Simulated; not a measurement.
## Interface layers in NbN/MoS2/NbN

The clean NbN/MoS2/NbN junction against two with a changed interface. Both electrodes are NbN rock salt(111); the barrier is MoS2 2H layers (two layers in the relaxed core). In the first transport cell, after relaxation, the nearest pair of electrode and barrier is N–S at 3.30 Å, at a slant, too long for a bond, at the lower face and N–S at 3.30 Å, at a slant, too long for a bond, at the upper one. A gap without bonds adds to the barrier. Added layers are forced onto the same net, whatever their own spacing. All share a net of side 3.125 Å, which strains the lower electrode by +0.0 % and the barrier by -1.4 %, against typed lattice constants near PBE's. The first steps treat the bulk electrodes alone.

Method: PBE+D3(BJ) DFT, plane waves, PAW files, in the first sound run; inputs show where later runs differ.

### Step 1. The starting structure

The structure is cubic, space group Fm-3m (No. 225). The conventional cell has a = 4.420 Å, b = 4.420 Å, c = 4.420 Å, α = 90.00°, β = 90.00°, γ = 90.00°. Nearest to Nb lie 6 N at 2.21 Å. Nearest to N lie 6 Nb at 2.21 Å. Farther neighbours and most contacts between anions are not listed.

### Step 2. The strained electrode

The electrode is held to the junction's net and relaxed along the normal; its spacing is used for the ideal lead layers.

The input, input.yaml:

```yaml
crystal:
  lattice:
    - [3.125, 0.0, 0.0]
    - [-1.5625, 2.7063293868, 0.0]
    - [0.0, 0.0, 7.6563709557]
  atoms:
    - { symbol: Nb, position: [0.0, 0.0, 0.0] }
    - { symbol: "N", position: [0.3333333333, 0.6666666667, 0.1666666667] }
    - { symbol: Nb, position: [0.6666666667, 0.3333333333, 0.3333333333] }
    - { symbol: "N", position: [0.0, 0.0, 0.5] }
    - { symbol: Nb, position: [0.3333333333, 0.6666666667, 0.6666666667] }
    - { symbol: "N", position: [0.6666666667, 0.3333333333, 0.8333333333] }
kpoints:
  mp_grid: { grid: [12, 12, 4] }
scf:
  occupations: { method: fermi_dirac, width: 0.1 }
  max_iter: 150
hamiltonian:
  xc: pbe
  dispersion: d3bj
relax:
  f_tol: 0.01
  max_steps: 40
  cell: { fix: [a, b, angles] }
```

On the command line:

```console
$ dft run input.yaml --threads 8 --pin off --max-ram 24576MiB --backend cpu --events-out ev --progress --plain --runs-dir out
```

Numbers of over 12 decimals in the logs are rounded to 6 here.

The program printed:

```text
Engine: dft, aarch64-unknown-linux-gnu
Pseudopotentials: kind: paw
Pseudopotential: Nb, paw, valence charge 13, recommended cutoff 420 eV (normal), Nb.paw
Pseudopotential: N, paw, valence charge 5, recommended cutoff 420 eV (normal), N.paw
Functional definition: PBE
  parameter kappa = 0.804
  parameter beta = 0.066725
  exchange = pbe_x(kappa = kappa, mu = beta*pi^2/3)
  correlation = pbe_c(beta = beta)
Crystal: 6 atoms, lattice volume = 64.752 Å³
Basis set: ecut = 420 eV, 1249 PW (Γ), exchange–correlation on 48×48×108 points (8 copies of the dense FFT grid, shifted against one another)
Bands: 33, of which v1, the nominal top of the filled ones, is band 27 counted from 1 (26 counted from 0)
Symmetry: 36 space group operations
Space group: R-3m (ITA 166), of the structure as read, at distance tolerance 4.0e-5 Å
k-points: 69 of 576
Non-local potential: Nb, projectors of the file, l = 0: 3, l = 1: 2, l = 2: 2, l = 3: 1
Non-local potential: N, projectors of the file, l = 0: 2, l = 1: 2, l = 2: 1
PAW form: soft (Blöchl's): semilocal exchange-correlation on the pseudo side does not see the compensation charge
PAW one-centre angular grid: Nb, 590 points (default); XC on 64 Gauss nodes
PAW one-centre angular grid: N, 110 points (default); XC on 64 Gauss nodes
Initial density: superposition of atomic densities (neutral atoms: chi_scale 0, normalization atom), corrected by the library's trained network
Initial wavefunctions: pseudopotential atomic-orbital guess
Functional: x = pbe(κ = 0.804, μ = 0.219515), c = pbe(β = 0.066725)
SCF iter   1: F=—  HF=-14817.679526 eV  |F-HF|=—  |Δ(HF+E_count)|=         —  Δρ=1.96e-3  dr2=9.58e-4  ethr=1.77e-3  ⟨swp⟩=5.3  Hψ=19950  notcnv=0  defer=14
automatic band count: the SCF goes on with 39 bands, as 33 were too few: the levels above may hold too much charge
preconditioner: auto → Kerker (q_TF=auto, 2.647 Å⁻¹)  [metal: Δε(μ)=0.005 eV  Ē_g=10.001 eV  σ=0.100 eV  W_gap=0.01  n_scr=24 (ndim 8)  ℏωp=25.3 eV  f_vac=0.000  D(μ)=2.91/eV (n_scr^D=36)]
SCF iter   2: F=—  HF=-14817.679079 eV  |F-HF|=—  |Δ(HF+E_count)|=   4.47e-4  Δρ=1.24e-3  dr2=5.04e-4  ethr=1.77e-6  ⟨swp⟩=2.0  Hψ=4774  notcnv=0  defer=12
SCF iter   3: F=—  HF=-14817.679333 eV  |F-HF|=—  |Δ(HF+E_count)|=   2.54e-4  Δρ=2.63e-4  dr2=4.00e-5  ethr=9.33e-7  ⟨swp⟩=2.0  Hψ=3482  notcnv=0  defer=12
SCF iter   4: F=—  HF=-14817.679363 eV  |F-HF|=—  |Δ(HF+E_count)|=   3.01e-5  Δρ=1.13e-4  dr2=7.78e-6  ethr=7.40e-8  ⟨swp⟩=2.1  Hψ=2975  notcnv=0  defer=12
iter 5 did not close the SCF: its close was put off for the readings that it lacked (scf_convergence_deferred on its scf_iter line)
SCF iter   5: F=-14817.679363 eV  HF=-14817.679363 eV  |F-HF|=6.49e-9  |Δ(HF+E_count)|=   3.03e-7  Δρ=1.47e-5  dr2=9.87e-8  ethr=1.44e-8  ⟨swp⟩=2.0  Hψ=3353  notcnv=0  defer=12
SCF iter   6: F=-14817.679363 eV  HF=-14817.679363 eV  |F-HF|=5.93e-10  |Δ(HF+E_count)|=   2.93e-8  Δρ=2.23e-6  dr2=1.68e-9  ethr=1.83e-10  ⟨swp⟩=2.2  Hψ=8319  notcnv=0
SCF 1 converged in 6 iterations: F = -14817.679363 eV  dr2 = 1.68e-9
  greatest PAW one-centre occupation: 0.998 electrons in one spin orbital (limit 2), on the Nb atom at site 4 (counted from 0), in its partial waves of l = 0
relax step   1: F+E_penalty+E_count = -14817.67936280 eV  Δ(F+E_penalty+E_count) = +0.000e0 eV  max|allowed force component| = 5.783e-27 eV/Å  Δτ_max = 0.0000 Å  P = -7.245 GPa  Ω = 64.752 Å³  fix = [a, b, alpha, beta, gamma]  reactions: a -7.062, b -7.062 GPa  (6 SCF iters, dr2 threshold 1.00e-7 eV, accepted)
Crystal: 6 atoms, lattice volume = 63.145 Å³
Bands: 39, of which v1, the nominal top of the filled ones, is band 27 counted from 1 (26 counted from 0)
Initial density: handed on by an earlier stage of this run
Initial wavefunctions: those handed on with the density
iter 1 solved again at ethr=4.11e-5 eV; its pass at ethr=3.10e-3 eV (dr2=2.22e-2 eV) is discarded
SCF iter   1: F=—  HF=-14817.710892 eV  |F-HF|=—  |Δ(HF+E_count)|=         —  Δρ=5.97e-3  dr2=2.31e-2  ethr=4.11e-5  ⟨swp⟩=1.2  Hψ=12516  notcnv=0
preconditioner: auto → Kerker (q_TF=auto, 2.658 Å⁻¹)  [metal: Δε(μ)=0.045 eV  Ē_g=10.254 eV  σ=0.100 eV  W_gap=0.11  n_scr=24 (ndim 8)  ℏωp=25.6 eV  f_vac=0.000  D(μ)=2.75/eV (n_scr^D=24)]
SCF iter   2: F=—  HF=-14817.706845 eV  |F-HF|=—  |Δ(HF+E_count)|=   4.05e-3  Δρ=2.87e-3  dr2=5.80e-3  ethr=4.11e-5  ⟨swp⟩=1.4  Hψ=2724  notcnv=0
SCF iter   3: F=—  HF=-14817.705432 eV  |F-HF|=—  |Δ(HF+E_count)|=   1.41e-3  Δρ=4.86e-4  dr2=1.43e-4  ethr=1.07e-5  ⟨swp⟩=2.2  Hψ=3346  notcnv=0
SCF iter   4: F=—  HF=-14817.705444 eV  |F-HF|=—  |Δ(HF+E_count)|=   1.18e-5  Δρ=8.54e-5  dr2=3.06e-6  ethr=2.65e-7  ⟨swp⟩=2.3  Hψ=3672  notcnv=0
iter 5 did not close the SCF: its close was put off for the readings that it lacked (scf_convergence_deferred on its scf_iter line)
SCF iter   5: F=-14817.705444 eV  HF=-14817.705444 eV  |F-HF|=8.33e-9  |Δ(HF+E_count)|=   4.53e-8  Δρ=1.38e-5  dr2=8.29e-8  ethr=5.67e-9  ⟨swp⟩=2.0  Hψ=3504  notcnv=0
SCF iter   6: F=-14817.705444 eV  HF=-14817.705444 eV  |F-HF|=4.22e-10  |Δ(HF+E_count)|=   5.79e-9  Δρ=2.23e-6  dr2=2.53e-9  ethr=1.54e-10  ⟨swp⟩=2.0  Hψ=7938  notcnv=0
SCF 2 converged in 6 iterations: F = -14817.705444 eV  dr2 = 2.53e-9
relax step   2: F+E_penalty+E_count = -14817.70544355 eV  Δ(F+E_penalty+E_count) = -2.608e-2 eV  max|allowed force component| = 1.200e-26 eV/Å  Δτ_max = 0.0000 Å  P = +0.610 GPa  Ω = 63.145 Å³  energy of the carried Pulay correction = +4.302e-3 eV  fix = [a, b, alpha, beta, gamma]  reactions: a -0.860, b -0.860 GPa  (6 SCF iters, dr2 threshold 6.00e-7 eV, accepted)
Crystal: 6 atoms, lattice volume = 63.656 Å³
iter 1 solved again at ethr=4.74e-6 eV; its pass at ethr=3.10e-3 eV (dr2=2.56e-3 eV) is discarded
SCF iter   1: F=—  HF=-14817.709948 eV  |F-HF|=—  |Δ(HF+E_count)|=         —  Δρ=1.96e-3  dr2=2.53e-3  ethr=4.74e-6  ⟨swp⟩=2.0  Hψ=11539  notcnv=0
preconditioner: auto → Kerker (q_TF=auto, 2.655 Å⁻¹)  [metal: Δε(μ)=0.007 eV  Ē_g=10.143 eV  σ=0.100 eV  W_gap=0.02  n_scr=24 (ndim 8)  ℏωp=25.5 eV  f_vac=0.000  D(μ)=2.80/eV (n_scr^D=24)]
SCF iter   2: F=—  HF=-14817.709510 eV  |F-HF|=—  |Δ(HF+E_count)|=   4.39e-4  Δρ=9.35e-4  dr2=6.26e-4  ethr=4.68e-6  ⟨swp⟩=1.4  Hψ=2726  notcnv=0
SCF iter   3: F=—  HF=-14817.709353 eV  |F-HF|=—  |Δ(HF+E_count)|=   1.57e-4  Δρ=1.62e-4  dr2=1.72e-5  ethr=1.16e-6  ⟨swp⟩=2.1  Hψ=3204  notcnv=0
SCF iter   4: F=—  HF=-14817.709392 eV  |F-HF|=—  |Δ(HF+E_count)|=   3.93e-5  Δρ=3.04e-5  dr2=4.01e-7  ethr=3.19e-8  ⟨swp⟩=2.1  Hψ=3422  notcnv=0
iter 5 did not close the SCF: its close was put off for the readings that it lacked (scf_convergence_deferred on its scf_iter line)
SCF iter   5: F=-14817.709392 eV  HF=-14817.709392 eV  |F-HF|=4.37e-10  |Δ(HF+E_count)|=   2.40e-8  Δρ=4.61e-6  dr2=9.59e-9  ethr=7.42e-10  ⟨swp⟩=2.1  Hψ=3590  notcnv=0
SCF iter   6: F=-14817.709392 eV  HF=-14817.709392 eV  |F-HF|=7.28e-11  |Δ(HF+E_count)|=  5.80e-10  Δρ=7.84e-7  dr2=3.10e-10  ethr=1.78e-11  ⟨swp⟩=1.2  Hψ=7227  notcnv=0
SCF 3 converged in 6 iterations: F = -14817.709392 eV  dr2 = 3.10e-10
relax step   3: F+E_penalty+E_count = -14817.70939215 eV  Δ(F+E_penalty+E_count) = -3.949e-3 eV  max|allowed force component| = 6.976e-27 eV/Å  Δτ_max = 0.0000 Å  P = -2.007 GPa  Ω = 63.656 Å³  energy of the carried Pulay correction = +2.923e-3 eV  fix = [a, b, alpha, beta, gamma]  reactions: a -2.920, b -2.920 GPa  (6 SCF iters, dr2 threshold 6.00e-7 eV, accepted)
[...]
relax step   4: F+E_penalty+E_count = -14817.70947341 eV  Δ(F+E_penalty+E_count) = -8.126e-5 eV  max|allowed force component| = 3.617e-27 eV/Å  Δτ_max = 0.0000 Å  P = -1.883 GPa  Ω = 63.631 Å³  energy of the carried Pulay correction = +2.989e-3 eV  fix = [a, b, alpha, beta, gamma]  reactions: a -2.822, b -2.822 GPa  (6 SCF iters, dr2 threshold 8.23e-8 eV, accepted)
[...]
relax step   5: F+E_penalty+E_count = -14817.70698117 eV  Δ(F+E_penalty+E_count) = +2.492e-3 eV  max|allowed force component| = 2.916e-28 eV/Å  Δτ_max = 0.0000 Å  P = -1.946 GPa  Ω = 63.631 Å³  fix = [a, b, alpha, beta, gamma]  reactions: a -2.859, b -2.859 GPa  stress off target by 1.20e-1 GPa on what of the cell is left free  SCF on the basis re-selected at this cell (its energy is not comparable with the rows above)  (8 SCF iters)
[...]
relax step   6: F+E_penalty+E_count = -14817.70703253 eV  Δ(F+E_penalty+E_count) = -5.136e-5 eV  max|allowed force component| = 2.099e-27 eV/Å  Δτ_max = 0.0000 Å  P = -1.862 GPa  Ω = 63.614 Å³  energy of the carried Pulay correction = +4.504e-5 eV  fix = [a, b, alpha, beta, gamma]  reactions: a -2.793, b -2.793 GPa  (6 SCF iters, dr2 threshold 3.62e-8 eV, accepted)
iter 1 solved again at ethr=1.17e-7 eV; its pass at ethr=3.10e-3 eV (dr2=6.30e-5 eV) is discarded
SCF iter   1: F=—  HF=-14817.706934 eV  |F-HF|=—  |Δ(HF+E_count)|=         —  Δρ=2.39e-6  dr2=9.83e-10  ethr=1.17e-7  ⟨swp⟩=2.7  Hψ=16514  notcnv=0
eigensolver tolerance schedule: the retry pair's looser diagonalisation over-reported the residual by 64070.91 of it (diagonalisation noise at an unbounded share of the residual, at the tolerance the schedule requests for it); recorded, not acted on — ethr = c·dr2/N_el stays at c = 1.0e-1
preconditioner: auto → Kerker (q_TF=auto, 2.655 Å⁻¹)  [metal: Δε(μ)=0.009 eV  Ē_g=10.157 eV  σ=0.100 eV  W_gap=0.02  n_scr=24 (ndim 8)  ℏωp=25.5 eV  f_vac=0.000  D(μ)=2.79/eV (n_scr^D=24)]
SCF iter   2: F=—  HF=-14817.706975 eV  |F-HF|=—  |Δ(HF+E_count)|=   4.11e-5  Δρ=1.31e-6  dr2=1.53e-10  ethr=1.82e-12  ⟨swp⟩=3.5  Hψ=6331  notcnv=0
iter 3 did not close the SCF: its close was put off for the readings that it lacked (scf_convergence_deferred on its scf_iter line)
SCF iter   3: F=-14817.706975 eV  HF=-14817.706975 eV  |F-HF|=9.46e-11  |Δ(HF+E_count)|=  3.06e-10  Δρ=6.54e-7  dr2=4.28e-11  ethr=1.00e-12  ⟨swp⟩=1.0  Hψ=2691  notcnv=0
iter 4 did not close the SCF: its close was put off for the readings that it lacked (scf_convergence_deferred on its scf_iter line)
SCF iter   4: F=-14817.706975 eV  HF=-14817.706975 eV  |F-HF|=1.82e-12  |Δ(HF+E_count)|=  1.04e-10  Δρ=3.74e-8  dr2=3.51e-13  ethr=1.00e-12  ⟨swp⟩=1.0  Hψ=2691  notcnv=0
iter 5 did not close the SCF: its close was put off for the readings that it lacked (scf_convergence_deferred on its scf_iter line)
SCF iter   5: F=-14817.706975 eV  HF=-14817.706975 eV  |F-HF|=1.82e-12  |Δ(HF+E_count)|=    0.00e0  Δρ=1.19e-8  dr2=5.80e-14  ethr=1.00e-12  ⟨swp⟩=1.0  Hψ=2691  notcnv=0
iter 6 did not close the SCF: its close was put off for the readings that it lacked (scf_convergence_deferred on its scf_iter line)
SCF iter   6: F=-14817.706975 eV  HF=-14817.706975 eV  |F-HF|=3.64e-12  |Δ(HF+E_count)|=  5.46e-12  Δρ=4.03e-9  dr2=2.28e-15  ethr=1.00e-12  ⟨swp⟩=1.0  Hψ=2691  notcnv=0
SCF iter   7: F=-14817.706975 eV  HF=-14817.706975 eV  |F-HF|=7.28e-12  |Δ(HF+E_count)|=  7.28e-12  Δρ=1.03e-9  dr2=4.19e-16  ethr=1.00e-12  ⟨swp⟩=1.4  Hψ=5707  notcnv=0
SCF 7 converged in 7 iterations: F = -14817.706975 eV  dr2 = 4.19e-16
relax step   7: F+E_penalty+E_count = -14817.70697462 eV  Δ(F+E_penalty+E_count) = +5.790e-5 eV  max|allowed force component| = 1.449e-27 eV/Å  Δτ_max = 0.0000 Å  P = -1.862 GPa  Ω = 63.614 Å³  fix = [a, b, alpha, beta, gamma]  reactions: a -2.793, b -2.793 GPa  stress off target by 1.35e-3 GPa on what of the cell is left free  SCF on the basis re-selected at this cell (its energy is not comparable with the rows above)  (7 SCF iters)
basis re-selected at this cell: Δ(F+E_penalty+E_count) = +5.790e-5 eV, ΔP = -0.001 GPa vs the last step (what re-selecting the basis moved, of the pressure what is left beyond the Pulay correction that the steps carried, after the strain that the cell walked since its last selection, with what the two solves' SCF thresholds leave and, on support functions, any second-order correction that the steps lacked; it is no m [...]
SCF converged after 7 iterations
Free energy (F): -14817.706975 eV
Harris-Foulkes:  -14817.706975 eV  (|F-HF|=7.28e-12)
Internal energy: -14817.614166 eV  (E = F + TS)
E sigma→0 (E₀):  -14817.660570 eV
Entropy (-TS):   -0.092809 eV (-15.468 meV/atom)
Fermi energy:    20.585276 eV
--- Per-component energies (eV) ---
  E_band       = -29.826251
  E_kinetic    = 1587.160438
  E_local      = -2167.565566  (includes V_loc(G=0)·N_el)
  E_nonlocal   = 491.440207
  E_hartree    = 655.994942
  E_xc         = -712.201370
  E_vxc        = -875.525875  (∫ρ·V_xc dr)
  E_paw        = -9600.334813  (= ΣΔE_a)
  E_vpaw       = -377.325615  (= ΣTr[D̂ρ^β])
  E_aug_tail   = 0.000275  (compensation charges beyond the density's cutoff)
  E_ewald      = -5069.053014
  E_disp       = -3.055266  (pairwise vdW)
  E_smearing   = -0.092809  (= −TS)
  E_closure    = 0.000000  (closes the sum)
  Σ components = -14817.706975   (vs F -14817.706975, Δ=0.00e0)
--- Forces (eV/Å), atoms counted from 1 ---
  atom   1  Nb    -0.00000000     0.00000000     0.00000000
  atom   2  N     -0.00000000     0.00000000     0.00000000
  atom   3  Nb     0.00000000    -0.00000000     0.00000000
  atom   4  N      0.00000000     0.00000000     0.00000000
  atom   5  Nb     0.00000000     0.00000000     0.00000000
  atom   6  N      0.00000000    -0.00000000    -0.00000000
  max |Σ_I F_I| component: 1.66e-27 eV/Å
--- Stress (GPa, compression-positive) ---
       -2.793030       0.000000       0.000000
        0.000000      -2.793030      -0.000000
        0.000000      -0.000000      -0.001347
  P = ⅓ Tr σ = -1.8625 GPa (-18.625 kbar)
--- Relaxed structure (5 steps of the walk, 5 accepted, 2 SCFs on fresh bases) ---
  F+E_penalty+E_count = -14817.70697462 eV   max|allowed force component| = 1.449e-27 eV/Å   (the final SCF, on the basis selected at the relaxed cell)
  cell:  # Å, volume = 63.6144 Å³
    - [3.125000, 0, 0]
    - [-1.562500, 2.706329, 0]
    - [0, 0, 7.521846]
  atoms:
    - { symbol: Nb, position: [0, 0, 0] }
    - { symbol: N, position: [0.333333, 0.666667, 0.166667] }
    - { symbol: Nb, position: [0.666667, 0.333333, 0.333333] }
    - { symbol: N, position: [0, 0, 0.5] }
    - { symbol: Nb, position: [0.333333, 0.666667, 0.666667] }
    - { symbol: N, position: [0.666667, 0.333333, 0.833333] }
```

The job ended after 6.5 s (8 threads of Arm Neoverse V2, shared host; peak memory 0.51 GiB; 45 s of CPU time).

The steps of the relaxation:

| step | energy less that of the first step (eV) | largest force component (eV/Å) | pressure (GPa) | volume (Å³) |
| --- | --- | --- | --- | --- |
| 1 | 0.0000 | 0.0000 | -7.25 | 64.75 |
| 2 | -0.0261 | 0.0000 | 0.61 | 63.14 |
| 3 | -0.0300 | 0.0000 | -2.01 | 63.66 |
| 4 | -0.0301 | 0.0000 | -1.88 | 63.63 |
| 5* | -0.0276 | 0.0000 | -1.95 | 63.63 |
| 6 | -0.0277 | 0.0000 | -1.86 | 63.61 |
| 7* | -0.0276 | 0.0000 | -1.86 | 63.61 |

Relaxation steps marked * repeat the geometry before them on a plane-wave basis chosen anew for their cell, so energy and pressure can jump there.

The run keeps the 36 symmetry operations that it works with, so distortions that break them were not tested.

| cell as run | before | after | change |
| --- | --- | --- | --- |
| a (Å) | 3.125 | 3.125 | -0.0 % |
| b (Å) | 3.125 | 3.125 | -0.0 % |
| c (Å) | 7.656 | 7.522 | -1.8 % |
| volume (Å³/atom) | 10.79 | 10.60 | -1.8 % |

Final coordinates:

```xyz
6
Lattice="3.1250 0.0000 0.0000 -1.5625 2.7063 0.0000 0.0000 0.0000 7.5218" Properties=species:S:1:pos:R:3 pbc="T T T"
Nb    0.0000    0.0000    0.0000
N     0.0000    1.8042    1.2536
Nb    1.5625    0.9021    2.5073
N     0.0000    0.0000    3.7609
Nb    0.0000    1.8042    5.0146
N     1.5625    0.9021    6.2682
```

This step gave:

```yaml
free_energy: -14817.7070 eV
fermi_energy: 20.59 eV
pressure: -1.862 GPa
```

The cell shrank by 1.8 % in volume.

[end of part 1 of 7]

[Logs are printed without paths, hosts, clocks, repeated set-up lines and the standing remarks that a program may print on its own settings, such as how far it seeks lower states.]

[Hosts, paths, dates, database ids (printed as entryN), source tags and the programs' standing remarks are cut or masked in the printed files.]
